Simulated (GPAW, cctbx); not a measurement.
## Reading charge transfer from structure factors

BaS, Fm-3m (no. 225), a = 6.4439 Å, b = 6.4439 Å, c = 6.4439 Å, α = 90.00°, β = 90.00°, γ = 90.00°.

```csv
atom,mult.,x,y,z
Ba1,4,0,0,0
S1,4,1/2,0,0
```

The structure was built from the rock-salt structure type, with a starting volume within about 10 % of a database entry's, and then relaxed; it need not be the stable form.

Absolute values of the static structure factors of the conventional cell from DFT (PBE, GPAW) against free spherical atoms, in electrons:

| hkl | d (Å) | free atoms | crystal |
| --- | --- | --- | --- |
| 111 | 3.720 | 143.19 | 142.30 |
| 020 | 3.222 | 239.79 | 241.23 |
| 022 | 2.278 | 215.98 | 215.76 |
| 131 | 1.943 | 124.96 | 125.26 |
| 222 | 1.860 | 199.79 | 199.20 |
| 040 | 1.611 | 187.85 | 187.59 |
| 133 | 1.478 | 112.51 | 112.57 |
| 042 | 1.441 | 178.54 | 178.28 |
| 242 | 1.315 | 170.94 | 170.75 |
| 333 | 1.240 | 103.47 | 103.49 |

**Question.** Which way does charge move, and which reflections show it best?

Project each element's phase sum on the total phase. At low angle |F| should rise if density moves to atoms that scatter in phase and fall if it moves to atoms that scatter against it.

| hkl | Ba in phase | S in phase | change (e) | (%) |
| --- | --- | --- | --- | --- |
| 111 | +4.0 | -4.0 | -0.89 | -0.6 |
| 020 | +4.0 | +4.0 | +1.44 | +0.6 |
| 022 | +4.0 | +4.0 | -0.22 | -0.1 |
| 131 | +4.0 | -4.0 | +0.29 | +0.2 |
| 222 | +4.0 | +4.0 | -0.60 | -0.3 |
| 040 | +4.0 | +4.0 | -0.26 | -0.1 |
| 133 | +4.0 | -4.0 | +0.07 | +0.1 |
| 042 | +4.0 | +4.0 | -0.26 | -0.1 |

Low-angle reflections that set elements apart and change by more than 0.05 e: 111 and 131. The real-space density gives Voronoi charges Ba +0.30, S -0.30 e. The signs that these charges predict hold for 111 and fail for 131, so the simple rule can't give the direction here. The reflections see the density near the nuclei and the atoms' change of size and shape; Voronoi cells count what crosses the midplanes.

Run times and hardware (BaS), on shared hosts:

| program | run | level | atoms | k-mesh | cutoff | hardware | wall time |
| --- | --- | --- | --- | --- | --- | --- | --- |
| GPAW | relaxation | PBE | 2 | 4×4×4 | 570 eV | 4 MPI ranks of Arm Neoverse V1 | 10 s |
| GPAW | SCF and density | PBE | 2 | 5×5×5 | 450 eV | 4 MPI ranks of Arm Neoverse V1 | 5.1 s |
| cctbx | structure factors | – | – | – | – | 1 thread of Arm Neoverse V1 | 0.31 s |

Each time is that of one step. Some steps read the files of earlier runs, which need not all be listed here.

[Outputs are excerpts: Python notices, other lines and further rows are left out; steps that failed or that the build refused (PBEsol, TPSS) are not shown.]

[Logs are printed without paths, hosts, clocks, repeated set-up lines and the standing remarks that a program may print on its own settings, such as how far it seeks lower states.]
